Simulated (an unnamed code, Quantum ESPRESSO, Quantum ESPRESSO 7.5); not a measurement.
## Conductance against width: a Si chain with one bond drawn out

Wanted: T at the Fermi level along a series, and its decay constant, for a Si chain with one bond drawn out.

Program: Quantum ESPRESSO 7.5. Level of theory: plane-wave DFT, LDA, GBRV ultrasoft pseudopotentials (cross-check by the unnamed code with PAW datasets). Results are calculated unless marked as measured.

Report form: the programs' logs are mostly left out.

### 1. Set-up

The cell holds 10 atoms: 10 Si. Its edges and angles: a = 7.500 Å, b = 7.500 Å, c = 22.500 Å, α = 90.0°, β = 90.0°, γ = 90.0°. Regions: left lead, 5 atoms (5 Si); right lead, 5 atoms (5 Si). Vacuum lies along a and b. The structure is stacked along c, and the current runs across the ab planes.

### 2. Self-consistent run, 0.5 Å

One periodic cell holds a stretch of lead, the junction and more lead; the atoms stay as built.

The input, j0.scf.in:

```
&control
  prefix = 'j0.scf'
  outdir = './out'
  pseudo_dir = './pseudo'
  calculation = 'scf'
  tprnfor = .true.
/
&system
  ibrav = 0
  nat = 10
  ntyp = 1
  ecutwfc = 34
  ecutrho = 170
  occupations = 'smearing'
  smearing = 'mv'
  degauss = 0.01
/
&electrons
  conv_thr = 1e-07
  mixing_beta = 0.25
  electron_maxstep = 120
  mixing_mode = 'local-TF'
/
ATOMIC_SPECIES
  Si  28.0850  si_lda_v1.uspp.F.UPF
CELL_PARAMETERS angstrom
  7.50000000000000 0.00000000000000 0.00000000000000
  0.00000000000000 7.50000000000000 0.00000000000000
  0.00000000000000 0.00000000000000 22.50000000000000
ATOMIC_POSITIONS crystal
  Si  0.500000000000 0.500000000000 0.000000000000
  Si  0.500000000000 0.500000000000 0.097777777778
  Si  0.500000000000 0.500000000000 0.195555555556
  Si  0.500000000000 0.500000000000 0.293333333333
  Si  0.500000000000 0.500000000000 0.391111111111
  Si  0.500000000000 0.500000000000 0.511111111111
  Si  0.500000000000 0.500000000000 0.608888888889
  Si  0.500000000000 0.500000000000 0.706666666667
  Si  0.500000000000 0.500000000000 0.804444444444
  Si  0.500000000000 0.500000000000 0.902222222222
K_POINTS automatic
  1 1 3 0 0 0
```

Launch:

```
> OMP_NUM_THREADS=1 mpirun -n 4 pw.x -nk 1 -in j0.scf.in > j0.scf.out
```

Read from the output:

* free energy: -1286.9486 eV
* Fermi energy: -3.476 eV

The run needed 19 iterations to bring the estimated error under 1e-07 Ry; the largest force on any atom, held or free, is 0.62 eV/Å.

### 3. Transmission with pwcond.x, 0.5 Å

prefixt takes both regions from one run: the lead from 0 to bdl, the scattering region from bdl to bds (units of alat). ikind = 1 puts the same lead on both sides. The program's T_tot counts both spins in a run without spin; the tables below give T per spin.

The input, j0.cond.in:

```
&inputcond
  outdir = './out'
  prefixt = 'j0.scf'
  tran_file = 'j0.cond.dat'
  bdl = 0.5866666667
  bds = 3.0000000000
  ikind = 1
  ewind = 4.0
  epsproj = 1e-05
  nz1 = 7
  energy0 = 2.0
  denergy = -0.1
/
1
  0.00000000 0.00000000 1.00000000
41
```

Launch:

```
> OMP_NUM_THREADS=1 mpirun -n 4 pwcond.x -in j0.cond.in > j0.cond.out
```

Read from the output:

```
lead channels at the Fermi level, one spin : 3
transmission at the Fermi level, one spin  : 2.344
conductance                                : 2.344 G₀
```

Per spin. The open channels by energy, zero at the Fermi level:

```
energy (eV)  open channels
      -2.00              0
      -1.90              0
      -1.80              0
      -1.70              0
      -1.60              0
      -1.50              0
      -1.40              0
      -1.20              2
      -1.10              2
      -1.00              2
      -0.90              3
      -0.80              3
      -0.70              3
      -0.60              3
      -0.50              3
      -0.40              3
      -0.30              3
      -0.20              3
      -0.10              3
       0.00              3
       0.10              3
       0.20              3
       0.30              3
       0.40              3
       0.50              3
       0.60              3
       0.70              3
       0.80              3
       0.90              3
       1.00              3
       1.10              3
       1.20              3
       1.40              3
       1.50              3
       1.60              3
       1.70              3
       1.80              3
       1.90              3
       2.00              3
```

Per spin. The transmission by energy, zero at the Fermi level:

```
energy (eV)  transmission
      -2.00             0
      -1.90             0
      -1.70             0
      -1.60             0
      -1.40             0
      -1.30       0.00580
      -1.20         0.157
      -1.00         0.467
      -0.90         0.782
      -0.80          1.11
      -0.60          1.55
      -0.50          1.73
      -0.30          2.06
      -0.20          2.19
      -0.10          2.28
       0.00          2.34
       0.10          2.37
       0.20          2.36
       0.30          2.34
       0.50          1.72
       0.60          2.18
       0.80          2.13
       0.90          2.12
       1.00          2.11
       1.20          2.12
       1.30          2.13
       1.40          2.14
       1.60          2.18
       1.70          2.19
       1.90          2.22
       2.00          2.23
```

### 4. The same in the unnamed code, 0.5 Å

A second code with its own PAW datasets, on the same atoms.

Level of this step: plane-wave DFT, LDA, unnamed-code PAW (unnamed code).

The input, input.yaml:

```yaml
crystal:
  lattice:
    - [7.5, 0.0, 0.0]
    - [0.0, 7.5, 0.0]
    - [0.0, 0.0, 22.5]
  atoms:
    - { symbol: Si, position: [0.5, 0.5, 0.0] }
    - { symbol: Si, position: [0.5, 0.5, 0.0977777778] }
    - { symbol: Si, position: [0.5, 0.5, 0.1955555556] }
    - { symbol: Si, position: [0.5, 0.5, 0.2933333333] }
    - { symbol: Si, position: [0.5, 0.5, 0.3911111111] }
    - { symbol: Si, position: [0.5, 0.5, 0.5111111111] }
    - { symbol: Si, position: [0.5, 0.5, 0.6088888889] }
    - { symbol: Si, position: [0.5, 0.5, 0.7066666667] }
    - { symbol: Si, position: [0.5, 0.5, 0.8044444444] }
    - { symbol: Si, position: [0.5, 0.5, 0.9022222222] }
kpoints:
  mp_grid: { grid: [1, 1, 4] }
hamiltonian:
  xc: lda
scf:
  occupations: { method: fermi_dirac, width: 0.1 }
  convergence: { dr2_threshold: 1.0e-08 }
output:
  transmission:
    leads: [[0, 1]]
    e_range: [-2.0, 2.0]
    de: 0.05
    kmesh: [1, 1]
    reduced_basis: true
  write_potential: true
  write_density: true
  volumetric_format: npy
```

Launch:

```
> dft run input.yaml --threads 4 --pin off --max-ram 8192MiB --backend cpu --events-out ev --progress --plain --runs-dir out
```

It took 26 s on 4 threads; peak memory 1.2 GiB.

Numbers from this step:

* free energy: -6063.3737 eV
* energy at zero smearing: -6063.2144 eV
* smearing term TS: 0.3186 eV
* Fermi energy: -3.422 eV
* symmetry operations: 16
* transmission at the Fermi level, one spin: 2.222
* step of the lead's Hamiltonian over a period: 34.2 meV

Per spin. Table of transmission by energy, zero at the Fermi level:

energy (eV), transmission and a bar:
```
   -2.000       0.00 
   -1.800       0.00 
   -1.600       0.00 
   -1.400       0.00 
   -1.200       0.23 ###
   -1.000       0.69 #########
   -0.800       1.25 #################
   -0.600       1.67 ######################
   -0.400       2.00 ###########################
   -0.200       2.17 #############################
    0.000       2.22 ##############################
    0.200       2.21 ##############################
    0.400       2.17 #############################
    0.600       2.14 #############################
    0.800       2.13 #############################
    1.000       2.13 #############################
    1.200       2.14 #############################
    1.400       2.16 #############################
    1.600       2.19 #############################
    1.800       2.21 ##############################
    2.000       2.23 ##############################
```

Per spin. The open channels by energy, zero at the Fermi level:

energy (eV), open channels and a bar:
```
   -1.400       0.00 
   -1.200       2.00 ####################
   -1.000       3.00 ##############################
   -0.800       3.00 ##############################
   -0.600       3.00 ##############################
   -0.400       3.00 ##############################
   -0.200       3.00 ##############################
    0.000       3.00 ##############################
    0.200       3.00 ##############################
    0.400       3.00 ##############################
    0.600       3.00 ##############################
    0.800       3.00 ##############################
    1.000       3.00 ##############################
    1.200       3.00 ##############################
    1.400       3.00 ##############################
    1.600       3.00 ##############################
    1.800       3.00 ##############################
    2.000       3.00 ##############################
```

The unnamed code finds T = 2.22 against pwcond's 2.34.

### 5. SCF with pw.x, 1.2 Å

Level of this step: plane-wave DFT, LDA, GBRV ultrasoft pseudopotentials (Quantum ESPRESSO 7.5).

The input, j1.scf.in:

```
&control
  prefix = 'j1.scf'
  outdir = './out'
  pseudo_dir = './pseudo'
  calculation = 'scf'
  tprnfor = .true.
/
&system
  ibrav = 0
  nat = 10
  ntyp = 1
  ecutwfc = 34
  ecutrho = 170
  occupations = 'smearing'
  smearing = 'mv'
  degauss = 0.01
/
&electrons
  conv_thr = 1e-07
  mixing_beta = 0.25
  electron_maxstep = 120
  mixing_mode = 'local-TF'
/
ATOMIC_SPECIES
  Si  28.0850  si_lda_v1.uspp.F.UPF
CELL_PARAMETERS angstrom
  7.50000000000000 0.00000000000000 0.00000000000000
  0.00000000000000 7.50000000000000 0.00000000000000
  0.00000000000000 0.00000000000000 23.20000000000000
ATOMIC_POSITIONS crystal
  Si  0.500000000000 0.500000000000 0.000000000000
  Si  0.500000000000 0.500000000000 0.094827586207
  Si  0.500000000000 0.500000000000 0.189655172414
  Si  0.500000000000 0.500000000000 0.284482758621
  Si  0.500000000000 0.500000000000 0.379310344828
  Si  0.500000000000 0.500000000000 0.525862068966
  Si  0.500000000000 0.500000000000 0.620689655172
  Si  0.500000000000 0.500000000000 0.715517241379
  Si  0.500000000000 0.500000000000 0.810344827586
  Si  0.500000000000 0.500000000000 0.905172413793
K_POINTS automatic
  1 1 3 0 0 0
```

Launch:

```
> OMP_NUM_THREADS=1 mpirun -n 4 pw.x -nk 1 -in j1.scf.in > j1.scf.out
```

This step gave:

| Item | Value |
| --- | --- |
| free energy | -1286.6001 eV |
| Fermi energy | -3.405 eV |

### 6. Transmission with pwcond.x, 1.2 Å

The input, j1.cond.in:

```
&inputcond
  outdir = './out'
  prefixt = 'j1.scf'
  tran_file = 'j1.cond.dat'
  bdl = 0.5866666667
  bds = 3.0933333333
  ikind = 1
  ewind = 4.0
  epsproj = 1e-05
  nz1 = 7
  energy0 = 2.0
  denergy = -0.1
/
1
  0.00000000 0.00000000 1.00000000
41
```

Launch:

```
> OMP_NUM_THREADS=1 mpirun -n 4 pwcond.x -in j1.cond.in > j1.cond.out
```

Numbers from this step:

| Property | Result |
| --- | --- |
| transmission at the Fermi level, one spin | 0.7784 |
| conductance | 0.7784 G₀ |

Per spin. The transmission by energy, zero at the Fermi level:

```
energy (eV)  transmission
      -2.00             0
      -1.80             0
      -1.60             0
      -1.40             0
      -1.20        0.0278
      -1.00        0.0687
      -0.90         0.127
      -0.70         0.242
      -0.50         0.368
      -0.30         0.530
      -0.10         0.713
       0.00         0.778
       0.10         0.806
       0.30         0.754
       0.50         0.655
       0.70         0.648
       0.90         0.642
       1.00         0.648
       1.20         0.671
       1.40         0.706
       1.60         0.745
       1.80         0.784
       2.00         0.819
```

T goes from 2.34 to 0.778, a factor of 3.0.

### 7. Cross-check with the unnamed code, 1.2 Å

Level of this step: plane-wave DFT, LDA, unnamed-code PAW (unnamed code).

input.yaml, the sections that differ from step 4:

```yaml
crystal:
  lattice:
    - [7.5, 0.0, 0.0]
    - [0.0, 7.5, 0.0]
    - [0.0, 0.0, 23.2]
  atoms:
    - { symbol: Si, position: [0.5, 0.5, 0.0] }
    - { symbol: Si, position: [0.5, 0.5, 0.0948275862] }
    - { symbol: Si, position: [0.5, 0.5, 0.1896551724] }
    - { symbol: Si, position: [0.5, 0.5, 0.2844827586] }
    - { symbol: Si, position: [0.5, 0.5, 0.3793103448] }
    - { symbol: Si, position: [0.5, 0.5, 0.525862069] }
    - { symbol: Si, position: [0.5, 0.5, 0.6206896552] }
    - { symbol: Si, position: [0.5, 0.5, 0.7155172414] }
    - { symbol: Si, position: [0.5, 0.5, 0.8103448276] }
    - { symbol: Si, position: [0.5, 0.5, 0.9051724138] }
# kpoints, hamiltonian, scf, output: as in step 4
```

Launch:

```
> dft run input.yaml --threads 4 --pin off --max-ram 8192MiB --backend cpu --events-out ev --progress --plain --runs-dir out
```

Elapsed: 27 s, on 4 threads; peak memory 1.2 GiB.

This step gave:

* free energy: -6063.0179 eV
* energy at zero smearing: -6062.8409 eV
* smearing term TS: 0.3540 eV
* Fermi energy: -3.436 eV
* transmission at the Fermi level, one spin: 0.6638
* step of the lead's Hamiltonian over a period: 41.7 meV

Per spin. The transmission by energy, zero at the Fermi level:

energy (eV), transmission and a bar:
```
    -2.00      0.000 
    -1.85      0.000 
    -1.70      0.000 
    -1.60      0.000 
    -1.45      0.000 
    -1.30      0.005 
    -1.15      0.030 #
    -1.05      0.043 ##
    -0.90      0.112 ####
    -0.75      0.188 #######
    -0.60      0.282 ##########
    -0.50      0.360 #############
    -0.35      0.490 ##################
    -0.20      0.601 ######################
    -0.05      0.657 ########################
     0.00      0.664 #########################
     0.05      0.666 #########################
     0.20      0.656 ########################
     0.35      0.639 ########################
     0.50      0.627 #######################
     0.60      0.624 #######################
     0.75      0.627 #######################
     0.90      0.637 ########################
     1.05      0.653 ########################
     1.15      0.666 #########################
     1.30      0.689 #########################
     1.45      0.713 ##########################
     1.60      0.739 ###########################
     1.70      0.757 ############################
     1.85      0.785 #############################
     2.00      0.813 ##############################
```

The unnamed code finds T = 0.664 against pwcond's 0.778.

### 8. SCF with pw.x, 2 Å

Level of this step: plane-wave DFT, LDA, GBRV ultrasoft pseudopotentials (Quantum ESPRESSO 7.5).

The input, j2.scf.in:

```
&control
  prefix = 'j2.scf'
  outdir = './out'
  pseudo_dir = './pseudo'
  calculation = 'scf'
  tprnfor = .true.
/
&system
  ibrav = 0
  nat = 10
  ntyp = 1
  ecutwfc = 34
  ecutrho = 170
  occupations = 'smearing'
  smearing = 'mv'
  degauss = 0.01
/
&electrons
  conv_thr = 1e-07
  mixing_beta = 0.25
  electron_maxstep = 120
  mixing_mode = 'local-TF'
/
ATOMIC_SPECIES
  Si  28.0850  si_lda_v1.uspp.F.UPF
CELL_PARAMETERS angstrom
  7.50000000000000 0.00000000000000 0.00000000000000
  0.00000000000000 7.50000000000000 0.00000000000000
  0.00000000000000 0.00000000000000 24.00000000000000
ATOMIC_POSITIONS crystal
  Si  0.500000000000 0.500000000000 0.000000000000
  Si  0.500000000000 0.500000000000 0.091666666667
  Si  0.500000000000 0.500000000000 0.183333333333
  Si  0.500000000000 0.500000000000 0.275000000000
  Si  0.500000000000 0.500000000000 0.366666666667
  Si  0.500000000000 0.500000000000 0.541666666667
  Si  0.500000000000 0.500000000000 0.633333333333
  Si  0.500000000000 0.500000000000 0.725000000000
  Si  0.500000000000 0.500000000000 0.816666666667
  Si  0.500000000000 0.500000000000 0.908333333333
K_POINTS automatic
  1 1 3 0 0 0
```

Launch:

```
> OMP_NUM_THREADS=1 mpirun -n 4 pw.x -nk 1 -in j2.scf.in > j2.scf.out
```

This step gave:

| Property | Result |
| --- | --- |
| free energy | -1286.4317 eV |
| Fermi energy | -3.442 eV |

### 9. Transmission with pwcond.x, 2 Å

The input, j2.cond.in:

```
&inputcond
  outdir = './out'
  prefixt = 'j2.scf'
  tran_file = 'j2.cond.dat'
  bdl = 0.5866666667
  bds = 3.2000000000
  ikind = 1
  ewind = 4.0
  epsproj = 1e-05
  nz1 = 7
  energy0 = 2.0
  denergy = -0.1
/
1
  0.00000000 0.00000000 1.00000000
41
```

Launch:

```
> OMP_NUM_THREADS=1 mpirun -n 4 pwcond.x -in j2.cond.in > j2.cond.out
```

This step gave:

```
transmission at the Fermi level, one spin : 0.1251
conductance                               : 0.1251 G₀
```

Per spin. Transmission against energy, zero at the Fermi level:

```
energy (eV)  transmission
      -2.00             0
      -1.80             0
      -1.60             0
      -1.40             0
      -1.20       0.00298
      -1.00       0.00496
      -0.90        0.0132
      -0.70        0.0301
      -0.50        0.0489
      -0.30        0.0741
      -0.10         0.109
       0.00         0.125
       0.10         0.135
       0.20         0.137
       0.30         0.129
       0.50         0.117
       0.70         0.128
       0.90         0.133
       1.00         0.138
       1.20         0.149
       1.40         0.163
       1.60         0.180
       1.80         0.199
       2.00         0.218
```

T goes from 0.778 to 0.125, a factor of 6.2.

### 10. Cross-check with the unnamed code, 2 Å

Level of this step: plane-wave DFT, LDA, unnamed-code PAW (unnamed code).

The input, input.yaml:

```yaml
crystal:
  lattice:
    - [7.5, 0.0, 0.0]
    - [0.0, 7.5, 0.0]
    - [0.0, 0.0, 24.0]
  atoms:
    - { symbol: Si, position: [0.5, 0.5, 0.0] }
    - { symbol: Si, position: [0.5, 0.5, 0.0916666667] }
    - { symbol: Si, position: [0.5, 0.5, 0.1833333333] }
    - { symbol: Si, position: [0.5, 0.5, 0.275] }
    - { symbol: Si, position: [0.5, 0.5, 0.3666666667] }
    - { symbol: Si, position: [0.5, 0.5, 0.5416666667] }
    - { symbol: Si, position: [0.5, 0.5, 0.6333333333] }
    - { symbol: Si, position: [0.5, 0.5, 0.725] }
    - { symbol: Si, position: [0.5, 0.5, 0.8166666667] }
    - { symbol: Si, position: [0.5, 0.5, 0.9083333333] }
kpoints:
  mp_grid: { grid: [1, 1, 4] }
hamiltonian:
  xc: lda
scf:
  occupations: { method: fermi_dirac, width: 0.1 }
  convergence: { dr2_threshold: 1.0e-08 }
output:
  transmission:
    leads: [[0, 1]]
    e_range: [-2.0, 2.0]
    de: 0.05
    kmesh: [1, 1]
    reduced_basis: true
  write_potential: true
  write_density: true
  volumetric_format: npy
  elf: true
```

Launch:

```
> dft run input.yaml --threads 4 --pin off --max-ram 8192MiB --backend cpu --events-out ev --progress --plain --runs-dir out
```

Wall time 33 s (4 threads); peak memory 1.2 GiB.

This step gave:

| Item | Value |
| --- | --- |
| free energy | -6062.8716 eV |
| energy at zero smearing | -6062.6887 eV |
| smearing term TS | 0.3658 eV |
| Fermi energy | -3.477 eV |
| transmission at the Fermi level, one spin | 0.1039 |
| step of the lead's Hamiltonian over a period | 40.3 meV |

Per spin. Table of transmission by energy, zero at the Fermi level:

```
energy (eV)  transmission
     -2.000             0
     -1.800             0
     -1.600             0
     -1.400             0
     -1.200       0.00199
     -1.000       0.00529
     -0.800        0.0200
     -0.600        0.0372
     -0.400        0.0614
     -0.200        0.0881
      0.000         0.104
      0.200         0.109
      0.400         0.112
      0.600         0.117
      0.800         0.125
      1.000         0.135
      1.200         0.148
      1.400         0.162
      1.600         0.178
      1.800         0.195
      2.000         0.215
```

The unnamed code finds T = 0.104 against pwcond's 0.125.

### 11. Self-consistent run, 3 Å

Level of this step: plane-wave DFT, LDA, GBRV ultrasoft pseudopotentials (Quantum ESPRESSO 7.5).

The input, j3.scf.in:

```
&control
  prefix = 'j3.scf'
  outdir = './out'
  pseudo_dir = './pseudo'
  calculation = 'scf'
  tprnfor = .true.
/
&system
  ibrav = 0
  nat = 10
  ntyp = 1
  ecutwfc = 34
  ecutrho = 170
  occupations = 'smearing'
  smearing = 'mv'
  degauss = 0.01
/
&electrons
  conv_thr = 1e-07
  mixing_beta = 0.25
  electron_maxstep = 120
  mixing_mode = 'local-TF'
/
ATOMIC_SPECIES
  Si  28.0850  si_lda_v1.uspp.F.UPF
CELL_PARAMETERS angstrom
  7.50000000000000 0.00000000000000 0.00000000000000
  0.00000000000000 7.50000000000000 0.00000000000000
  0.00000000000000 0.00000000000000 25.00000000000000
ATOMIC_POSITIONS crystal
  Si  0.500000000000 0.500000000000 0.000000000000
  Si  0.500000000000 0.500000000000 0.088000000000
  Si  0.500000000000 0.500000000000 0.176000000000
  Si  0.500000000000 0.500000000000 0.264000000000
  Si  0.500000000000 0.500000000000 0.352000000000
  Si  0.500000000000 0.500000000000 0.560000000000
  Si  0.500000000000 0.500000000000 0.648000000000
  Si  0.500000000000 0.500000000000 0.736000000000
  Si  0.500000000000 0.500000000000 0.824000000000
  Si  0.500000000000 0.500000000000 0.912000000000
K_POINTS automatic
  1 1 3 0 0 0
```

Launch:

```
> OMP_NUM_THREADS=1 mpirun -n 4 pw.x -nk 1 -in j3.scf.in > j3.scf.out
```

Numbers from this step:

```
free energy  : -1286.3640 eV
Fermi energy : -3.497 eV
```

(Continued in part 2 of 2.)

[Logs are printed without paths, hosts, clocks, repeated set-up lines and the standing remarks that a program may print on its own settings, such as how far it seeks lower states.]

[Hosts, paths, dates, database ids (printed as entryN), source tags and the programs' standing remarks are cut or masked in the printed files.]

[Maps of the electrostatic potential energy from the unnamed code leave out the sawtooth potential of an applied field or a dipole correction, so their vacuum need not be flat; planar profiles and work functions include it.]
